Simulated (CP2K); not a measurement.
Two runs for the C K edge of methoxycyclopropane. Run A: CP2K XAS_TDP, all-electron GAPW, PBEh(45%), aug-cc-pVDZ, TDA, no relativity. Run B differs in one setting.

First lines with a strength over 0.0015. A:

```
                       atom  energy (eV)  states  strength, one atom
   C1 (bonded to O and 3 H)       284.84       1              0.0200
                                  285.31       1              0.0139
                                  285.64       1              0.0203
                                  285.76       1              0.0208
                                  286.40       1              0.0037
C3 (bonded to 2 C, O and H)       285.25       1              0.0207
                                  286.09       1              0.0112
                                  286.29       1              0.0018
                                  286.48       1              0.0201
                                  286.63       1              0.0314
 C4 (bonded to 2 C and 2 H)       284.04       1              0.0084
                                  284.39       1              0.0117
                                  284.72       1              0.0089
                                  285.01       1              0.0045
                                  285.38       1              0.0277
```

B:

```
                       atom  energy (eV)  states  strength, one atom
   C1 (bonded to O and 3 H)       278.43       1              0.0045
                                  278.98       1              0.0050
                                  279.11       1              0.0058
                                  279.14       1              0.0063
                                  279.48       1              0.0063
C3 (bonded to 2 C, O and H)       278.78       1              0.0075
                                  279.27       1              0.0020
                                  280.03       1              0.0068
                                  280.41       1              0.0060
                                  280.73       1              0.0221
 C4 (bonded to 2 C and 2 H)       277.49       1              0.0039
                                  277.86       1              0.0040
                                  278.75       1              0.0024
                                  279.12       1              0.0081
                                  279.36       1              0.0088
```

Question: Which was it: scalar relativity switched on, the basis, the functional, GW2X switched on?

The functional (functional from PBEh(45%) to PBE0; the lines alone don't name the new value). A functional moves all lines by electronvolts and changes their spacings and strengths. Against PBEh(45%) in aug-cc-pVDZ, the leading line moves by -6.41 eV, to 278.43 eV; the strength of C1's goes from 0.0200 to 0.0045, so the two may not be the same state. For C3 and C4 the rule picks another line of the list in the two runs, so no shift is given. The next line of C1 over the strength cut lies 0.55 eV higher, against 0.47.

Wall times of the underlying runs (CP2K, core-level spectrum, C4H8O, 13 atoms, basis aug-cc-pVDZ), all on 2 threads of Arm Neoverse V2, shared host:

| level | wall time |
| --- | --- |
| PBEh(45%), all-electron | 69 s |
| PBE0, all-electron | 69 s |

[Banner, clock and machine lines of the logs are left out without a mark of their own.]

[Logs are printed without paths, hosts, clocks, repeated set-up lines and the standing remarks that a program may print on its own settings, such as how far it seeks lower states.]

[Hosts, paths, dates, database ids (printed as entryN), source tags and the programs' standing remarks are cut or masked in the printed files.]
